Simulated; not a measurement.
# 2H-WOS monolayer in a perpendicular field, part 3 of 4

Wanted: the out-of-plane response of the 2H-WOS monolayer. A positive field points along +c.

Plane-wave DFT, LDA, built-in PAW (the session's first sound run).

So far. Step 8 (Single point, field 0.3 V/Å): The dipole is -0.0155 e·Å, 0.0539 e·Å from its value without field, and the gap 1.658 eV. Step 9 (Response, atoms held): The induced dipole is that of a conductor 4.29 Å thick.

## (10) Relaxing in the field, field 0.1 V/Å

This step: plane-wave DFT, LDA, built-in PAW.

Now the atoms may follow the field. A weak field makes forces of meV/Å to tens of meV/Å, so the force tolerance is set well below the usual one.

Input file input.yaml:

```yaml
crystal:
  lattice:
    - [2.9544241935, 0.0, 0.0]
    - [-1.4772120967, 2.5586064051, 0.0]
    - [0.0, 0.0, 20.76747689]
  atoms:
    - { symbol: S, position: [0.3333333333, 0.6666666667, 0.4333699297] }
    - { symbol: W, position: [0.0, 0.0, 0.5115610607] }
    - { symbol: O, position: [0.3333333333, 0.6666666667, 0.5666300703] }
kpoints:
  mp_grid: { grid: [12, 12, 1] }
hamiltonian:
  xc: lda
scf:
  occupations: { method: fermi_dirac, width: 0.05 }
  convergence: { dr2_threshold: 1.0e-10 }
efield:
  axis: 3
  dipole_correction: true
  ramp_position: 0.97
  ramp_width: 0.06
  amplitude: 0.1
relax:
  f_tol: 0.001
  max_steps: 60
output:
  write_potential: true
  write_density: true
  volumetric_format: npy
```

Started as:

```sh
> dft run input.yaml --threads 2 --pin off --max-ram 3072MiB --backend cpu --events-out ev --progress --plain --runs-dir out
```

Numbers of over 12 decimals in the logs are rounded to 6 here.

What it wrote:

```text
[...]
Crystal: 3 atoms, lattice volume = 156.986 Å³
Basis set: ecut = 420 eV, 3009 PW (Γ)
Bands: 17, of which v1, the nominal top of the filled ones, is band 13 counted from 1 (12 counted from 0)
Symmetry: 6 space group operations
[...]
k-points: 19 of 144 (time reversal used)
[...]
SCF iter   1: F=—  HF=-11557.614480 eV  |F-HF|=—  |Δ(HF+E_count)|=         —  Δρ=5.61e-2  dr2=5.89e0  ethr=3.10e-3  p=0.020 e·Å  D=2.29e-2 V/Å  ΔV_dip=-0.48 eV  dr2_dipole=2.72e-1  V_vac-E_F(+/−)=6.79/5.41 eV  ⟨swp⟩=10.3  Hψ=2540  notcnv=0
[...]
SCF iter  13: F=-11556.150422 eV  HF=-11556.150422 eV  |F-HF|=6.91e-11  |Δ(HF+E_count)|=  2.02e-10  Δρ=1.82e-7  dr2=8.66e-11  ethr=1.00e-12  p=-0.051 e·Å  D=-5.93e-2 V/Å  ΔV_dip=1.23 eV  dr2_dipole=4.65e-12  V_vac-E_F(+/−)=6.59/3.51 eV  ⟨swp⟩=8.3  Hψ=2242  notcnv=0
SCF 1 converged in 13 iterations: F = -11556.150422 eV  dr2 = 8.66e-11
[...]
relax step   1: F+E_penalty+E_count = -11556.15042230 eV  Δ(F+E_penalty+E_count) = +0.000e0 eV  max|allowed force component| = 2.104e-2 eV/Å  Δτ_max = 0.0000 Å  (13 SCF iters, accepted)
[...]
SCF iter   7: F=-11556.150432 eV  HF=-11556.150432 eV  |F-HF|=1.82e-12  |Δ(HF+E_count)|=  4.55e-11  Δρ=3.32e-7  dr2=4.93e-11  ethr=1.00e-12  p=-0.051 e·Å  D=-5.90e-2 V/Å  ΔV_dip=1.23 eV  dr2_dipole=2.32e-13  V_vac-E_F(+/−)=6.58/3.51 eV  ⟨swp⟩=7.7  Hψ=2424  notcnv=0
SCF 2 converged in 7 iterations: F = -11556.150432 eV  dr2 = 4.93e-11
relax step   2: F+E_penalty+E_count = -11556.15043185 eV  Δ(F+E_penalty+E_count) = -9.546e-6 eV  max|allowed force component| = 3.678e-3 eV/Å  Δτ_max = 0.0007 Å  (7 SCF iters, accepted)
SCF iter   1: F=—  HF=-11556.150432 eV  |F-HF|=—  |Δ(HF+E_count)|=         —  Δρ=1.13e-5  dr2=1.62e-7  ethr=8.08e-9  p=-0.051 e·Å  D=-5.90e-2 V/Å  ΔV_dip=1.23 eV  dr2_dipole=1.24e-9  V_vac-E_F(+/−)=6.58/3.51 eV  ⟨swp⟩=2.0  Hψ=759  notcnv=0
[...]
SCF iter   7: F=-11556.150432 eV  HF=-11556.150432 eV  |F-HF|=7.28e-12  |Δ(HF+E_count)|=  4.18e-11  Δρ=7.93e-8  dr2=5.51e-12  ethr=1.00e-12  p=-0.051 e·Å  D=-5.91e-2 V/Å  ΔV_dip=1.23 eV  dr2_dipole=2.69e-13  V_vac-E_F(+/−)=6.59/3.51 eV  ⟨swp⟩=7.5  Hψ=2042  notcnv=0
SCF 3 converged in 7 iterations: F = -11556.150432 eV  dr2 = 5.51e-12
relax step   3: F+E_penalty+E_count = -11556.15043217 eV  Δ(F+E_penalty+E_count) = -3.242e-7 eV  max|allowed force component| = 3.037e-4 eV/Å  Δτ_max = 0.0001 Å  (7 SCF iters, accepted)
[...]
the band table was solved once a step of the walk had ended and its energy, with any forces and stress, was formed, with the checks that follow a solve (2284 applications of the Hamiltonian). They found nothing against the state; the energy, forces and stress were not computed again (output.eigenvalues in the input reference)
[...]
SCF converged after 7 iterations
Free energy (F): -11556.150432 eV
[...]
Internal energy: -11556.150432 eV  (E = F + TS)
E sigma→0 (E₀):  -11556.150432 eV
Fermi energy:    -0.119674 eV
Dipole field:    D = -0.059059 V/Å  (p = -0.051237 e·Å, saw-weighted, corrected)
Work function:   not extracted (applied field tilts the vacuum); planar V_es + V_field profile in the machine report
[...]
--- Forces (eV/Å), atoms counted from 1 ---
  atom   1  S     -0.00000000    -0.00000000     0.00021684
  atom   2  W     -0.00000000    -0.00000000    -0.00038083
  atom   3  O      0.00000000    -0.00000000    -0.00009657
  max |Σ_I F_I| component: 2.61e-4 eV/Å
--- Band table (eV; the first three rows and the last of 19) ---
  k-point 0: bands = [... 9 lower, -4.6216, -3.1431, -3.1431, -0.9372, 1.5549, 1.5549, 2.1193, 2.1193]
  k-point 1: bands = [... 9 lower, -4.6019, -3.4017, -3.2580, -1.0591, 1.4271, 1.5723, 1.8942, 2.2617]
  k-point 2: bands = [... 9 lower, -4.8989, -3.7661, -3.4650, -1.5217, 1.1819, 1.5292, 1.8270, 2.7148]
  k-point 18: bands = [... 9 lower, -6.0622, -5.2828, -4.1789, -1.9424, 0.7228, 2.2365, 3.3483, 4.1187]
--- Relaxed structure (3 steps of the walk, 3 accepted, 0 SCFs on fresh bases) ---
  F+E_penalty+E_count = -11556.15043217 eV   max|allowed force component| = 3.037e-4 eV/Å
  atoms:
    - { symbol: S, position: [0.333333, 0.666667, 0.433382] }
    - { symbol: W, position: [0, -3.7007434155248856e-17, 0.511578] }
    - { symbol: O, position: [0.333333, 0.666667, 0.566601] }
```

Wall time 13 s (2 threads of AMD EPYC 7R43, shared host); peak memory 0.4 GiB.

No atom moved by 0.005 Å in the relaxation.

This step gave:

```yaml
dipole_along_the_normal: -0.05124 e·Å
```

The relaxation took 3 steps and lowered the energy by 9.9e-6 eV; the largest force on the free atoms ends at 3.0e-4 eV/Å.

The dipole is -0.0512 e·Å, 0.0181 e·Å from its value without field, and the gap on the mesh 1.660 eV.

## (11) Relaxing in the field, field -0.1 V/Å

The opposite sign, again from the field-free geometry; the difference of the two cancels what relaxes without a field.

Changes to input.yaml since step 10:

```diff
@@ -21,3 +21,3 @@
   ramp_width: 0.06
-  amplitude: 0.1
+  amplitude: -0.1
 relax:
```

What it wrote:

```text
[...]
Crystal: 3 atoms, lattice volume = 156.986 Å³
Basis set: ecut = 420 eV, 3009 PW (Γ)
Bands: 17, of which v1, the nominal top of the filled ones, is band 13 counted from 1 (12 counted from 0)
Symmetry: 6 space group operations
[...]
k-points: 19 of 144 (time reversal used)
[...]
k-point 18: bands = [... 9 lower, -6.0276, -5.2487, -4.1403, -1.9002, 0.7630, 2.2869, 3.3798, 4.1655]
--- Relaxed structure (3 steps of the walk, 3 accepted, 0 SCFs on fresh bases) ---
  F+E_penalty+E_count = -11556.16430780 eV   max|allowed force component| = 2.347e-5 eV/Å
  atoms:
    - { symbol: S, position: [0.333333, 0.666667, 0.433350] }
    - { symbol: W, position: [0, -3.7007434155249017e-17, 0.511545] }
    - { symbol: O, position: [0.333333, 0.666667, 0.566665] }
[key lines of the parts left out:]
SCF converged after 7 iterations
Free energy (F): -11556.164308 eV
Fermi energy:    -0.087834 eV
Dipole field:    D = -0.100866 V/Å  (p = -0.087507 e·Å, saw-weighted, corrected)
```

It took 13 s on 2 threads; peak memory 0.4 GiB; 24 s of CPU time.

Hardly anything moved in the relaxation; the energy changed by under 0.2 meV an atom.

This step gave:

```
dipole along the normal : -0.08751 e·Å
```

The relaxation took 3 steps and lowered the energy by 1.3e-5 eV; the largest force on the free atoms ends at 2.3e-5 eV/Å.

The dipole is -0.0875 e·Å, -0.0181 e·Å from its value without field, and the gap on the mesh 1.678 eV.

## (12) Response, atoms relaxed

This step: plane-wave DFT, LDA, built-in PAW; response to a field along the normal, atoms relaxed.

The same analysis on the two relaxed runs holds the ionic part too; their mesh is coarser, so small differences from the held value can come from that.

Numbers from this step:

* equivalent conductor thickness p/(ε₀AE): 4.341 Å
* distance between the outer atoms: 2.769 Å

The dipole of the cell by applied field:

```csv
applied field (V/Å),dipole of the cell (e·Å)
-0.1000,-0.0875
0.1000,-0.0512
```

Local field over the applied field, running mean. From the potentials at -0.1 and 0.1 V/Å; running mean over 2.5 Å. Table of local field over applied field by z:

```csv
z (Å),local field over applied field
4.04,1.000
4.33,0.999
4.76,0.998
5.05,0.996
5.48,0.990
5.77,0.982
6.06,0.967
6.49,0.924
6.78,0.877
7.07,0.817
7.50,0.663
7.79,0.553
8.22,0.385
8.51,0.301
8.80,0.234
9.23,0.116
9.52,0.0398
9.81,-0.0155
10.24,-0.0125
10.53,0.0579
10.96,0.149
11.25,0.161
11.54,0.222
11.97,0.388
12.26,0.523
12.55,0.660
12.98,0.752
13.27,0.793
13.70,0.892
13.99,0.951
14.28,0.976
14.71,0.992
15.00,0.996
15.29,0.998
15.72,0.999
16.01,1.000
16.44,1.000
16.73,1.000
```

Electrons, planar mean, per unit field. Induced electron density against z:

z (Å), induced electron density (e/Å³ per V/Å) and a bar from the least value:
```
     4.04     0.0000 #############
     4.47     0.0000 #############
     4.90     0.0000 #############
     5.34     0.0000 #############
     5.77     0.0001 #############
     6.20     0.0002 ##############
     6.63     0.0005 ##############
     7.07     0.0012 ###############
     7.50     0.0022 ################
     7.93     0.0025 #################
     8.36     0.0007 ##############
     8.80     0.0004 ##############
     9.23     0.0005 ##############
     9.66    -0.0004 #############
    10.10    -0.0061 ####
    10.67     0.0018 ################
    11.10     0.0111 ##############################
    11.54     0.0085 ##########################
    11.97    -0.0086 
    12.40    -0.0087 
    12.84    -0.0032 ########
    13.27    -0.0011 ###########
    13.70    -0.0004 #############
    14.13    -0.0001 #############
    14.57     0.0000 #############
    15.00     0.0000 #############
    15.43     0.0000 #############
    15.86     0.0000 #############
    16.30     0.0000 #############
    16.73     0.0000 #############
```

The induced dipole is that of a conductor 4.34 Å thick.

## (13) With spin-orbit coupling, k-mesh 12×12×1

This step: plane-wave DFT, PBE, fully relativistic PAW with spin-orbit coupling.

Heavy atoms split their bands by spin-orbit coupling, so this run uses fully relativistic files and two-component states.

input.yaml, the sections that differ from step 11:

```yaml
kpoints:
  mp_grid: { grid: [12, 12, 1] }
  band_path:
    path: [[0, 0, 0], [0.5, 0, 0], [0.33333333, 0.33333333, 0], [0, 0, 0]]
    npoints: 16
hamiltonian:
  xc: pbe
  pseudopotentials: { kind: paw_fr }
magnetization:
  noncollinear: true
  spin_orbit: true
scf:
  occupations: { method: fermi_dirac, width: 0.05 }
  convergence: { dr2_threshold: 1.0e-09 }
efield:
  axis: 3
  dipole_correction: true
  ramp_position: 0.97
  ramp_width: 0.06
  amplitude: 0
# crystal, output: as in step 11
# relax: removed
```

What it wrote:

```text
[...]
non-collinear run that drives no moment, with spin-orbit: no starting moment large enough to seed its density (crystal.atoms[].spin), no starting occupations that ask for one, no magnetisation constraint and no magnetic field, so the semilocal B_xc is pinned to zero
Crystal: 3 atoms, lattice volume = 156.986 Å³
Basis set: ecut = 420 eV, 3009 PW (Γ)
Bands: 34, of which v1, the nominal top of the filled ones, is band 26 counted from 1 (25 counted from 0)
Symmetry: 6 space group operations + 6 with time reversal
[...]
k-points: 19 of 144 (time reversal used)
Projection manifold: j_resolved (fully-relativistic pseudo-atomic orbitals)
[...]
SCF iter   1: F=—  HF=-11881.768594 eV  |F-HF|=—  |Δ(HF+E_count)|=         —  Δρ=6.00e-2  dr2=6.45e0  dr2_m=0.00e0 (ungated)  ethr=3.10e-3  |M|=0.00e0 ∫|m|=0.00e0 μB  |m|>n=0.0e0 m-floor=0.0e0 τ_xc=0.0e0  β_m=0.30  p=0.000 e·Å  D=5.82e-7 V/Å  ΔV_dip=-0.00 eV  dr2_dipole=2.26e-1  V_vac-E_F(+/−)=5.86/5.86 eV  ⟨swp⟩=13.7  Hψ=4799  notcnv=0
[...]
SCF iter  11: F=-11880.216358 eV  HF=-11880.216358 eV  |F-HF|=4.73e-11  |Δ(HF+E_count)|=  1.75e-10  Δρ=3.70e-7  dr2=1.58e-10  dr2_m=0.00e0 (ungated)  ethr=3.85e-12  |M|=0.00e0 ∫|m|=0.00e0 μB  |m|>n=0.0e0 m-floor=0.0e0 τ_xc=0.0e0  p=-0.064 e·Å  D=-7.36e-2 V/Å  ΔV_dip=1.53 eV  dr2_dipole=6.57e-14  V_vac-E_F(+/−)=5.49/3.96 eV  ⟨swp⟩=12.5  Hψ=2714  notcnv=0
SCF 1 converged in 11 iterations: F = -11880.216358 eV  dr2 = 1.58e-10
[...]
SCF converged after 11 iterations
Magnetization: |M| = 0.0000 μB,  M = (+0.0000, +0.0000, +0.0000) μB
Absolute magnetization: 0.0000 μB (∫|m|)
  site 0: m = (+0.0000, +0.0000, +0.0000) μB, |m| = 0.0000 μB  (R = 0.97 Å)
  site 1: m = (+0.0000, +0.0000, +0.0000) μB, |m| = 0.0000 μB  (R = 0.85 Å)
  site 2: m = (+0.0000, +0.0000, +0.0000) μB, |m| = 0.0000 μB  (R = 0.85 Å)
Free energy (F): -11880.216358 eV
[...]
Internal energy: -11880.216358 eV  (E = F + TS)
E sigma→0 (E₀):  -11880.216358 eV
Fermi energy:    0.209513 eV
Dipole field:    D = -0.073629 V/Å  (p = -0.063877 e·Å, saw-weighted, corrected)
Work function:   Φ+ = 5.4909 eV   Φ− = 3.9619 eV
[...]
--- Band table (eV; the first three rows and the last of 19) ---
  k-point 0: bands = [... 22 lower, -2.7990, -2.7990, -0.6095, -0.6095, 1.8562, 1.8562, 1.9446, 1.9446, ... 4 higher]
  k-point 1: bands = [... 22 lower, -2.9384, -2.8840, -0.7384, -0.7243, 1.6314, 1.7386, 1.9994, 2.0494, ... 4 higher]
  k-point 2: bands = [... 22 lower, -3.1596, -3.0719, -1.1988, -1.1783, 1.4622, 1.5016, 1.8439, 1.9705, ... 4 higher]
  k-point 18: bands = [... 22 lower, -3.9300, -3.8698, -1.7788, -1.3934, 1.0669, 1.0761, 2.5737, 2.6891, ... 4 higher]
```

Elapsed: 46 s, on 2 threads; peak memory 0.77 GiB.

Numbers from this step:

| Item | Value |
| --- | --- |
| dipole along the normal | -0.06388 e·Å |
| gap along the path | 1.676 eV |
| smallest direct gap along the path | 2.362 eV |
| step between the vacuum levels | 1.529 eV |
| ionisation energy, upper face | 6.310 eV |
| electron affinity, upper face | 4.634 eV |
| ionisation energy, lower face | 4.781 eV |
| gap, the smaller of path and mesh | 1.676 eV |

The electronic bands at the labelled points (eV, zero at the Fermi level of the run, which the smearing sets inside the gap):

```csv
point,band 23,band 24,band 25,band 26,band 27,band 28,band 29,band 30
Γ,-3.01,-3.01,-0.82,-0.82,1.65,1.65,1.74,1.74
halfway,-3.44,-3.36,-2.06,-2.01,1.05,1.34,1.69,1.70
M,-3.12,-3.12,-2.17,-2.17,1.74,1.74,2.44,2.44
halfway,-3.96,-3.93,-2.05,-1.74,1.32,1.47,2.28,2.59
K,-4.14,-4.08,-1.99,-1.60,0.86,0.87,2.36,2.48
halfway,-3.56,-3.41,-2.20,-1.98,0.93,1.15,1.89,2.05
Γ,-3.01,-3.01,-0.82,-0.82,1.65,1.65,1.74,1.74
```

The gap is 1.68 eV, with the valence edge 6.31 eV and the conduction edge 4.63 eV under the upper vacuum level.

## (14) With spin-orbit coupling, k-mesh 12×12×1, field 0.3 V/Å

The same in a field along the normal.

Changes to input.yaml since step 13:

```diff
@@ -11,5 +11,3 @@
   mp_grid: { grid: [12, 12, 1] }
-  band_path:
-    path: [[0, 0, 0], [0.5, 0, 0], [0.33333333, 0.33333333, 0], [0, 0, 0]]
-    npoints: 16
+  band_path: { path: [[0, 0, 0], [0.12, 0, 0]], npoints: 24 }
 hamiltonian:
@@ -28,3 +26,3 @@
   ramp_width: 0.06
-  amplitude: 0
+  amplitude: 0.3
 output:
```

What it wrote:

```text
[...]
Crystal: 3 atoms, lattice volume = 156.986 Å³
Basis set: ecut = 420 eV, 3009 PW (Γ)
Bands: 34, of which v1, the nominal top of the filled ones, is band 26 counted from 1 (25 counted from 0)
Symmetry: 6 space group operations + 6 with time reversal
[...]
k-points: 19 of 144 (time reversal used)
[...]
k-point 1: bands = [... 22 lower, -3.0112, -2.9567, -0.7890, -0.7766, 1.5695, 1.6729, 1.9369, 1.9890, ... 4 higher]
  k-point 2: bands = [... 22 lower, -3.2355, -3.1483, -1.2513, -1.2292, 1.3732, 1.4268, 1.7779, 1.8949, ... 4 higher]
  k-point 18: bands = [... 22 lower, -3.9970, -3.9379, -1.8459, -1.4615, 1.0040, 1.0136, 2.4868, 2.6035, ... 4 higher]
[key lines of the parts left out:]
SCF converged after 11 iterations
Magnetization: |M| = 0.0000 μB,  M = (+0.0000, +0.0000, +0.0000) μB
Free energy (F): -11880.205251 eV
Fermi energy:    0.147117 eV
Dipole field:    D = -0.011667 V/Å  (p = -0.010122 e·Å, saw-weighted, corrected)
```

Run time: 36 s. Hardware: 2 threads; peak memory 0.76 GiB; 71 s of CPU time.

Numbers from this step:

* dipole along the normal: -0.01012 e·Å
* gap along the path: 2.142 eV
* smallest direct gap along the path: 2.345 eV
* gap, the smaller of path and mesh: 1.665 eV

The dipole is -0.0101 e·Å, and the gap 1.665 eV.

## (15) Spin splitting near the zone centre

This step: plane-wave DFT, PBE, fully relativistic PAW with spin-orbit coupling; spin splitting near the zone centre.

Levels that meet at the zone centre are followed outwards; a split that grows in proportion to k gives the Rashba parameter as ΔE/2k.

Numbers from this step:

```yaml
largest_split_over_2k_that_stays_linear_in_k: 0.06923 eV Å
```

Groups of levels that meet at the zone centre and whose split, tested at two k, grows in proportion to k or stays under 1 meV; groups that fail this test are left out. Spin splitting, by row:

```csv
level at the first point (eV from the Fermi level),states,split at k = 0.025 1/A (eV),split over 2k (eV Å)
-0.8081,2,0.0034,0.06923
```

(Continued in part 4 of 4.)

[Logs are printed without paths, hosts, clocks, repeated set-up lines and the standing remarks that a program may print on its own settings, such as how far it seeks lower states.]

[Hosts, paths, dates, database ids (printed as entryN), source tags and the programs' standing remarks are cut or masked in the printed files.]

[Maps of the electrostatic potential energy from the program leave out the sawtooth potential of an applied field or a dipole correction, so their vacuum need not be flat; planar profiles and work functions include it.]
